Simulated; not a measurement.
# Offsets and T(E) for GaAs/GaP, part 2 of 5

Wanted: offsets, T(E) and decay with thickness for GaAs/GaP. The lead is GaAs zinc blende(001) and the layer set into it GaP zinc blende(001), on a common net of side 4.066 Å (+0.0 % and +4.4 % against typed lattice constants near PBE's). Layer spacings come from each crystal relaxed along the normal on that net, and the joins take bond lengths estimated from both crystals. The first steps treat the bulk crystals alone. r2SCAN has lattice constants of its own, so the true strain differs.

r2SCAN DFT, plane waves, PAW files (the session's first sound run).

So far, gap on path (eV): step 3 (band edges, strain 0.0436, crystal GaP zinc blende(001)) 0.976.

### Step 4. Relaxing along the normal, strain 0, crystal GaAs zinc blende(001)

System of this step: GaAs. It takes space group F-43m (No. 216, cubic). The conventional cell has a = 5.750 Å, b = 5.750 Å, c = 5.750 Å, α = 90.00°, β = 90.00°, γ = 90.00°. Nearest to Ga lie 4 As at 2.49 Å. Nearest to As lie 4 Ga at 2.49 Å. Farther neighbours are not listed.

The crystal is held to the common net and relaxed along the normal.

Input file input.yaml:

```yaml
crystal:
  lattice:
    - [4.066, 0.0, 0.0]
    - [0.0, 4.066, 0.0]
    - [0.0, 0.0, 5.7498653588]
  atoms:
    - { symbol: Ga, position: [0.0, 0.0, 0.0] }
    - { symbol: As, position: [0.5, 0.0, 0.25] }
    - { symbol: Ga, position: [0.5, 0.5, 0.5] }
    - { symbol: As, position: [0.0, 0.5, 0.75] }
kpoints:
  mp_grid: { grid: [6, 6, 4] }
scf:
  occupations: { method: fixed }
  max_iter: 120
hamiltonian:
  xc: r2scan
output: {}
relax:
  f_tol: 0.01
  max_steps: 40
  cell: { fix: [a, b, angles] }
```

Launch:

```sh
dft run input.yaml --threads 4 --pin off --max-ram 10240MiB --backend cpu --events-out ev --progress --plain --runs-dir out
```

Numbers of over 12 decimals in the logs are rounded to 6 here.

The program printed:

```text
[...]
Crystal: 4 atoms, lattice volume = 95.059 Å³
Basis set: ecut = 500 eV, 2429 PW (Γ), exchange–correlation on 120×120×180 points (64 copies of the dense FFT grid, shifted against one another)
Bands: 34, of which v1, the nominal top of the filled ones, is band 28 counted from 1 (27 counted from 0)
Symmetry: 16 space group operations
[...]
k-points: 30 of 144 (time reversal used)
[...]
SCF iter   1: F=—  HF=-17311.449317 eV  |F-HF|=—  |Δ(HF+E_count)|=         —  Δρ=7.95e-3  dr2=2.22e-2  dr2_τ=7.28e-3  ethr=1.77e-3  ⟨swp⟩=4.2  Hψ=3382  notcnv=0  defer=97
[...]
SCF iter   8: F=-17311.462794 eV  HF=-17311.462794 eV  |F-HF|=1.89e-10  |Δ(HF+E_count)|=   4.78e-9  Δρ=1.22e-6  dr2=2.37e-9  dr2_τ=1.60e-11  ethr=1.79e-10  ⟨swp⟩=4.0  Hψ=3584  notcnv=0
SCF 1 converged in 8 iterations: F = -17311.462794 eV  dr2 = 2.37e-9
[...]
relax step   1: F+E_penalty+E_count = -17311.46279398 eV  Δ(F+E_penalty+E_count) = +0.000e0 eV  max|allowed force component| = 8.023e-17 eV/Å  Δτ_max = 0.0000 Å  P = -2.885 GPa  Ω = 95.059 Å³  fix = [a, b, alpha, beta, gamma]  reactions: a -2.830, b -2.830 GPa  (8 SCF iters, dr2 threshold 1.00e-7 eV, accepted)
Crystal: 4 atoms, lattice volume = 92.309 Å³
Basis set: ecut = 500 eV, 2373 PW (Γ), exchange–correlation on 120×120×180 points (64 copies of the dense FFT grid, shifted against one another)
[...]
SCF iter   6: F=-17311.488518 eV  HF=-17311.488519 eV  |F-HF|=1.08e-7  |Δ(HF+E_count)|=   4.51e-7  Δρ=1.76e-5  dr2=3.48e-7  dr2_τ=2.76e-9  ethr=7.14e-10  ⟨swp⟩=3.4  Hψ=3985  notcnv=0
SCF 2 converged in 6 iterations: F = -17311.488518 eV  dr2 = 3.48e-7
relax step   2: F+E_penalty+E_count = -17311.48851841 eV  Δ(F+E_penalty+E_count) = -2.572e-2 eV  max|allowed force component| = 8.229e-17 eV/Å  Δτ_max = 0.0000 Å  P = -1.033 GPa  Ω = 92.309 Å³  energy of the carried Pulay correction = +6.503e-4 eV  fix = [a, b, alpha, beta, gamma]  reactions: a -1.603, b -1.603 GPa  (6 SCF iters, dr2 threshold 4.00e-7 eV, accepted)
Crystal: 4 atoms, lattice volume = 92.405 Å³
Basis set: ecut = 500 eV, 2397 PW (Γ), exchange–correlation on 120×120×180 points (64 copies of the dense FFT grid, shifted against one another)
[...]
SCF iter   5: F=-17311.488527 eV  HF=-17311.488527 eV  |F-HF|=2.52e-9  |Δ(HF+E_count)|=   3.61e-8  Δρ=4.02e-6  dr2=1.35e-8  dr2_τ=1.26e-10  ethr=5.20e-11  ⟨swp⟩=5.0  Hψ=4044  notcnv=0
SCF 3 converged in 5 iterations: F = -17311.488527 eV  dr2 = 1.35e-8
relax step   3: F+E_penalty+E_count = -17311.48852687 eV  Δ(F+E_penalty+E_count) = -8.460e-6 eV  max|allowed force component| = 3.957e-17 eV/Å  Δτ_max = 0.0000 Å  P = -1.102 GPa  Ω = 92.405 Å³  energy of the carried Pulay correction = +6.274e-4 eV  fix = [a, b, alpha, beta, gamma]  reactions: a -1.651, b -1.651 GPa  (5 SCF iters, dr2 threshold 2.91e-8 eV, accepted)
[...]
SCF iter   6: F=-17311.487985 eV  HF=-17311.487985 eV  |F-HF|=7.28e-12  |Δ(HF+E_count)|=  1.31e-10  Δρ=2.24e-7  dr2=2.03e-11  dr2_τ=4.13e-13  ethr=1.00e-12  ⟨swp⟩=4.0  Hψ=3604  notcnv=0
SCF 4 converged in 6 iterations: F = -17311.487985 eV  dr2 = 2.03e-11
relax step   4: F+E_penalty+E_count = -17311.48798483 eV  Δ(F+E_penalty+E_count) = +5.420e-4 eV  max|allowed force component| = 4.207e-17 eV/Å  Δτ_max = 0.0000 Å  P = -1.107 GPa  Ω = 92.405 Å³  fix = [a, b, alpha, beta, gamma]  reactions: a -1.654, b -1.654 GPa  stress off target by 1.29e-2 GPa on what of the cell is left free  SCF on the basis re-selected at this cell (its energy is not comparable with the rows above)  (6 SCF iters)
[...]
SCF converged after 6 iterations
Free energy (F): -17311.487985 eV
[...]
Internal energy: -17311.487985 eV  (E = F + TS)
E sigma→0 (E₀):  -17311.487985 eV
Fermi energy:    7.742887 eV
[...]
--- Stress (GPa, compression-positive) ---
       -1.653981       0.000000       0.000000
        0.000000      -1.653981       0.000000
        0.000000       0.000000      -0.012880
  P = ⅓ Tr σ = -1.1069 GPa (-11.069 kbar)
--- Relaxed structure (3 steps of the walk, 3 accepted, 1 SCFs on fresh bases) ---
[...]
cell:  # Å, volume = 92.4047 Å³
    - [4.066, 0, 0]
    - [0, 4.066, 0]
    - [0, 0, 5.589325]
  atoms:
    - { symbol: Ga, position: [0, 0, 0] }
    - { symbol: As, position: [0.5, 0, 0.250000] }
    - { symbol: Ga, position: [0.5, 0.5, 0.500000] }
    - { symbol: As, position: [0, 0.5, 0.75] }
```

It took 21 s on 4 threads of Arm Neoverse V1, shared host; peak memory 0.46 GiB; 73 s of CPU time.

The steps of the relaxation:

```
step  energy less that of the first step (eV)  largest force component (eV/Å)  pressure (GPa)  volume (Å³)
   1                                   0.0000                          0.0000           -2.89        95.06
   2                                  -0.0257                          0.0000           -1.03        92.31
   3                                  -0.0257                          0.0000           -1.10        92.40
  4*                                  -0.0252                          0.0000           -1.11        92.40
```

Relaxation steps marked * repeat the geometry before them on a plane-wave basis chosen anew for their cell, so energy and pressure can jump there.

The run keeps the 16 symmetry operations that it works with, so distortions that break them were not tested.

```
     cell as run  before  after  change
           a (Å)   4.066  4.066  +0.0 %
           b (Å)   4.066  4.066  +0.0 %
           c (Å)   5.750  5.589  -2.8 %
volume (Å³/atom)   23.76  23.10  -2.8 %
```

The relaxed structure:

```xyz
4
Lattice="4.0660 0.0000 0.0000 0.0000 4.0660 0.0000 0.0000 0.0000 5.5893" Properties=species:S:1:pos:R:3 pbc="T T T"
Ga    0.0000    0.0000    0.0000
As    2.0330    0.0000    1.3973
Ga    2.0330    2.0330    2.7947
As    0.0000    2.0330    4.1920
```

This step gave:

```
free energy  : -17311.4880 eV
Fermi energy : 7.743 eV
pressure     : -1.107 GPa
```

The cell shrank by 2.8 % in volume.

### Step 5. The bulk crystal and its band edges, strain 0, crystal GaAs zinc blende(001)

The band edges of the next crystal.

Edit input.yaml of step 4 so:

```diff
@@ -4,3 +4,3 @@
     - [0.0, 4.066, 0.0]
-    - [0.0, 0.0, 5.7498653588]
+    - [0.0, 0.0, 5.5893246263]
   atoms:
@@ -12,2 +12,3 @@
   mp_grid: { grid: [6, 6, 4] }
+  band_path: { path: [VBM, CBM], npoints: 24 }
 scf:
@@ -17,6 +18,7 @@
   xc: r2scan
-output: {}
-relax:
-  f_tol: 0.01
-  max_steps: 40
-  cell: { fix: [a, b, angles] }
+output:
+  eigenvalues: true
+checkpoint:
+  write: GaAs.run
+  compress: false
+  write_wavefunctions: false
```

The program printed:

```text
[...]
Crystal: 4 atoms, lattice volume = 92.405 Å³
Basis set: ecut = 500 eV, 2397 PW (Γ), exchange–correlation on 120×120×180 points (64 copies of the dense FFT grid, shifted against one another)
Bands: 34, of which v1, the nominal top of the filled ones, is band 28 counted from 1 (27 counted from 0)
Symmetry: 16 space group operations
[...]
k-points: 30 of 144 (time reversal used)
[...]
SCF iter   1: F=—  HF=-17311.471828 eV  |F-HF|=—  |Δ(HF+E_count)|=         —  Δρ=8.02e-3  dr2=2.21e-2  dr2_τ=8.11e-3  ethr=1.77e-3  ⟨swp⟩=4.5  Hψ=3405  notcnv=0  defer=108
[...]
SCF iter   8: F=-17311.487985 eV  HF=-17311.487985 eV  |F-HF|=3.38e-10  |Δ(HF+E_count)|=   9.13e-9  Δρ=1.15e-6  dr2=2.03e-9  dr2_τ=1.42e-11  ethr=1.79e-10  ⟨swp⟩=8.6  Hψ=3680  notcnv=0
SCF 1 converged in 8 iterations: F = -17311.487985 eV  dr2 = 2.03e-9
[...]
SCF converged after 8 iterations
Free energy (F): -17311.487985 eV
[...]
Internal energy: -17311.487985 eV  (E = F + TS)
E sigma→0 (E₀):  -17311.487985 eV
Fermi energy:    7.742870 eV
[...]
--- Band table (eV; the first three rows and the last of 30) ---
  k-point 0: bands = [... 24 lower, 4.8158, 7.5832, 7.5832, 7.7429, 8.4667, 9.3216, 9.4170, 11.6293, ... 2 higher]
  k-point 1: bands = [... 24 lower, 5.0854, 5.7785, 6.9189, 6.9189, 9.2419, 10.1876, 10.2127, 11.0407, ... 2 higher]
  k-point 2: bands = [... 24 lower, 5.8503, 5.8503, 5.8503, 5.8503, 9.7633, 9.7633, 11.2653, 11.2653, ... 2 higher]
  k-point 29: bands = [... 24 lower, 4.1070, 4.1070, 4.3055, 4.3055, 12.7696, 12.7696, 12.8739, 12.8739, ... 2 higher]
```

Wall time 18 s (4 threads); peak memory 0.53 GiB.

Numbers from this step:

* gap on the k-mesh: 0.7238 eV
* gap on path: 0.7238 eV, by band count; negative where bands overlap
* edge places on path: 0, 0 1/A along the path

Levels at VBM (eV): -6.87, -2.93, -2.93, -0.16, -0.16, 0.00, 0.72, 1.58, 1.67, 3.89, 3.97, 3.97.

The searched edges give 0.724 eV, as on the mesh.

### Step 6. Transmission through the layer, stack GaAs 14 / GaP 2, barrier thickness 2.53 Å

This step: r2SCAN DFT, plane waves, PAW files; ballistic transmission by layer matching, the first crystal as both leads.

System of this step: GaAs (14) / GaP (2). The cell holds 16 atoms: 8 Ga, 7 As and 1 P. Cell: a = 4.066 Å, b = 4.066 Å, c = 22.150 Å, α = 90.0°, β = 90.0°, γ = 90.0°. Regions: 0: GaAs, 14 atoms (7 Ga and 7 As); 1: GaP, 2 atoms (1 Ga and 1 P). The structure's axis is c.

The layer is set into the first crystal, whose middle serves as both leads. T(E) is solved over a window about the lead's gap, at the wavevectors (0, 0).

Input file input.yaml:

```yaml
crystal:
  lattice:
    - [4.066, 0.0, 0.0]
    - [0.0, 4.066, 0.0]
    - [0.0, 0.0, 22.150039272]
  atoms:
    - { symbol: Ga, position: [0.0, 0.0, 0.0] }
    - { symbol: As, position: [0.5, 0.0, 0.0630848162] }
    - { symbol: Ga, position: [0.5, 0.5, 0.1261696324] }
    - { symbol: As, position: [0.0, 0.5, 0.1892544486] }
    - { symbol: Ga, position: [0.0, 0.0, 0.2523392649] }
    - { symbol: As, position: [0.5, 0.0, 0.3154240811] }
    - { symbol: Ga, position: [0.5, 0.5, 0.3785088973] }
    - { symbol: As, position: [0.0, 0.5, 0.4415937135] }
    - { symbol: Ga, position: [0.0, 0.0, 0.5046785297] }
    - { symbol: As, position: [0.5, 0.0, 0.5677633459] }
    - { symbol: Ga, position: [0.5, 0.5, 0.6308481621] }
    - { symbol: As, position: [0.0, 0.5, 0.6939329783] }
    - { symbol: Ga, position: [0.0, 0.0, 0.7570177946] }
    - { symbol: As, position: [0.5, 0.0, 0.8201026108] }
    - { symbol: Ga, position: [0.5, 0.5, 0.8857084084] }
    - { symbol: P, position: [0.0, 0.5, 0.9442232256] }
kpoints:
  mp_grid: { grid: [6, 6, 1] }
scf:
  occupations: { method: fermi_dirac, width: 0.02585 }
  max_iter: 120
hamiltonian:
  xc: r2scan
output:
  eigenvalues: true
  transmission:
    leads: [[6, 8]]
    kpoints: [[0.0, 0.0]]
    e_range: [-1.86, 2.34]
    de: 0.05
  write_potential: true
  write_density: true
  volumetric_format: npy
```

The program printed:

```text
[...]
Crystal: 16 atoms, lattice volume = 366.192 Å³
Basis set: ecut = 500 eV, 9409 PW (Γ), exchange–correlation on 120×120×648 points (64 copies of the dense FFT grid, shifted against one another)
Bands: 129, of which v1, the nominal top of the filled ones, is band 107 counted from 1 (106 counted from 0)
Symmetry: 4 space group operations
[...]
k-points: 16 of 36
[...]
SCF iter   1: F=—  HF=-65140.498478 eV  |F-HF|=—  |Δ(HF+E_count)|=         —  Δρ=8.15e-3  dr2=1.17e-1  dr2_τ=3.41e-2  ethr=1.77e-3  ⟨swp⟩=6.2  Hψ=7627  notcnv=0  defer=7
[...]
SCF iter   9: F=-65140.556701 eV  HF=-65140.556701 eV  |F-HF|=1.78e-8  |Δ(HF+E_count)|=   5.73e-8  Δρ=1.66e-6  dr2=2.01e-8  dr2_τ=2.12e-10  ethr=4.67e-11  ⟨swp⟩=9.2  Hψ=8827  notcnv=0
SCF 1 converged in 9 iterations: F = -65140.556701 eV  dr2 = 2.01e-8
[...]
transmission: 4 of 30 steps passed
transmission: 12 of 30 steps passed
[...]
transmission: 30 of 30 steps passed
SCF converged after 9 iterations
Free energy (F): -65140.556701 eV
[...]
Internal energy: -65140.556700 eV  (E = F + TS)
E sigma→0 (E₀):  -65140.556700 eV
Fermi energy:    8.003344 eV
[...]
--- Band table (eV; the first three rows and the last of 16) ---
  k-point 0: bands = [... 103 lower, 6.8287, 7.4212, 7.4276, 7.6018, 8.4049, 8.7869, 9.0421, 9.1736, ... 18 higher]
  k-point 1: bands = [... 103 lower, 6.9249, 7.0306, 7.0842, 7.2877, 9.2223, 9.5232, 9.5931, 9.6194, ... 18 higher]
  k-point 2: bands = [... 103 lower, 6.4934, 6.5385, 6.6551, 6.8502, 9.2055, 9.2872, 9.4325, 9.5024, ... 18 higher]
  k-point 15: bands = [... 103 lower, 4.8404, 4.8895, 4.9037, 4.9090, 9.2650, 9.4733, 9.5428, 9.6128, ... 18 higher]
--- Transmission ---
  basis      : 177 plane waves across, 30 finite elements along
  points     : 1, as listed
  energies   : 85 from -1.860000 to 2.340000 eV about the Fermi level, 0.050000 eV apart; the leads are filled to 0.000000 eV, and channels, transmission and decay are at -0.010000 eV
  crystal 0  : Ga1As1, at the sites [6, 8], period 2.7947 Å, over 19.56 Å; its Hamiltonian steps by up to 0.3 meV
    offset         : up to 0.0000 Å between an atom of the period and one for which it stands
    channels       : 0.000000e0 a spin
    conductance    : none, the energies end too early or step too widely for 300 K: set another output.transmission.e_range or a lower de, or, where they end at an eighth of basis.ecutwfc, a higher one
    slowest decay  : 0.0438 /Å at (0.0000, 0.0000)
  junction   : crystal 0 to crystal 0, 10.48 to 29.84 Å
    transmission   : 0.000000e0 a spin
[...]
```

It took 71 s on 4 threads; peak memory 2.1 GiB.

Numbers from this step:

```
free energy                                     : -65140.5567 eV
Fermi energy                                    : 8.003 eV
potential step in the lower lead                : 0.3 meV
slowest decay in the lead, at its filling level : 0.0438 Å⁻¹
```

One spin. Transmission, mean over the listed wavevectors against energy, zero at the Fermi level:

energy (eV), transmission, mean over the listed wavevectors and a bar:
```
    -1.86       2.63 #############################
    -1.71       2.66 #############################
    -1.56       2.68 ##############################
    -1.41       2.71 ##############################
    -1.26       2.72 ##############################
    -1.16       2.72 ##############################
    -1.11       2.72 ##############################
    -1.01       2.72 ##############################
    -0.86       2.70 ##############################
    -0.71       2.60 #############################
    -0.56       1.85 ####################
    -0.41       0.97 ###########
    -0.26       0.00 
    -0.11       0.00 
    -0.01       0.00 
     0.04       0.00 
     0.19       0.00 
     0.29       0.00 
     0.44       0.94 ##########
     0.59       0.97 ###########
     0.74       0.95 ##########
     0.84       1.00 ###########
     0.89       1.00 ###########
     1.04       0.66 #######
     1.19       1.57 #################
     1.34       2.03 ######################
     1.49       2.23 #########################
     1.64       2.35 ##########################
     1.74       2.40 ##########################
     1.89       2.44 ###########################
     1.94       2.45 ###########################
     2.04       2.43 ###########################
     2.19       2.02 ######################
     2.34       0.98 ###########
```

Lower lead, k parallel (0, 0); values up to 1.5 1/Å, a degenerate pair printed once or twice; energies at which all values exceed this have no row. The Im kz of the slowest decaying states by energy, zero at the Fermi level:

```
energy (eV)  decay 1 (Å⁻¹)  decay 2 (Å⁻¹)  decay 3 (Å⁻¹)  decay 4 (Å⁻¹)
     -1.810          0.800              -              -              -
     -1.610          0.772              -              -              -
     -1.410          0.743           1.49              -              -
     -1.210          0.712           1.48              -              -
     -1.010          0.681           1.46              -              -
     -0.810          0.648           1.45              -              -
     -0.610          0.613           1.44              -              -
     -0.410          0.106          0.577           1.42              -
     -0.210         0.0369          0.164          0.537           1.41
     -0.010         0.0438          0.201          0.495           1.39
      0.190         0.0360          0.227          0.227          0.448
      0.390          0.246          0.396           1.37              -
      0.590          0.260          0.335           1.35              -
      0.790          0.260          0.270          0.270           1.34
      0.990          0.148          0.277           1.32              -
      1.190          0.281          0.281           1.31              -
      1.390          0.282           1.29              -              -
      1.590          0.280           1.28              -              -
      1.790          0.276           1.26              -              -
      1.990          0.270           1.24              -              -
      2.190          0.261           1.23           1.49              -
```

Lower lead, k parallel (0, 0). The Re kz of states that move upwards by energy, zero at the Fermi level:

```csv
energy (eV),channel 1 (Å⁻¹),channel 2 (Å⁻¹),channel 3 (Å⁻¹)
-1.86,-0.450,-0.450,-0.220
-1.71,-0.411,-0.411,-0.201
-1.56,-0.373,-0.373,-0.182
-1.41,-0.335,-0.335,-0.163
-1.26,-0.296,-0.296,-0.144
-1.16,-0.270,-0.270,-0.131
-1.01,-0.229,-0.229,-0.112
-0.86,-0.184,-0.184,-0.0922
-0.71,-0.131,-0.131,-0.0716
-0.56,-0.0491,-0.0461,-0.0461
-0.41,-0.0189,-,-
-0.26,-,-,-
-0.11,-,-,-
-0.01,-,-,-
0.04,-,-,-
0.19,-,-,-
0.29,-,-,-
0.44,0.0336,-,-
0.59,0.0591,-,-
0.74,0.0809,-,-
0.89,0.102,-,-
1.04,0.122,-,-
1.19,-0.778,0.142,1.10
1.34,-1.08,-0.687,0.162
1.49,-1.02,-0.620,0.183
1.64,-0.964,-0.563,0.204
1.74,-0.932,-0.528,0.219
1.89,-0.890,-0.478,0.243
2.04,-0.850,-0.429,0.270
2.19,-0.813,-0.368,0.311
2.34,-0.777,-,-
```

At the listed wavevectors the lead's channels close after -0.41 eV and open again at +0.39 eV (grid energies). At +0.59 eV, 0.2 eV over the upper of these grid energies, the mean transmission is 0.97, and at -0.61 eV it is 2.4. In the worse lead the potential repeats within 0.3 meV, which the program lets pass.

[end of part 2 of 5]

[Logs are printed without paths, hosts, clocks, repeated set-up lines and the standing remarks that a program may print on its own settings, such as how far it seeks lower states.]

[Hosts, paths, dates, database ids (printed as entryN), source tags and the programs' standing remarks are cut or masked in the printed files.]
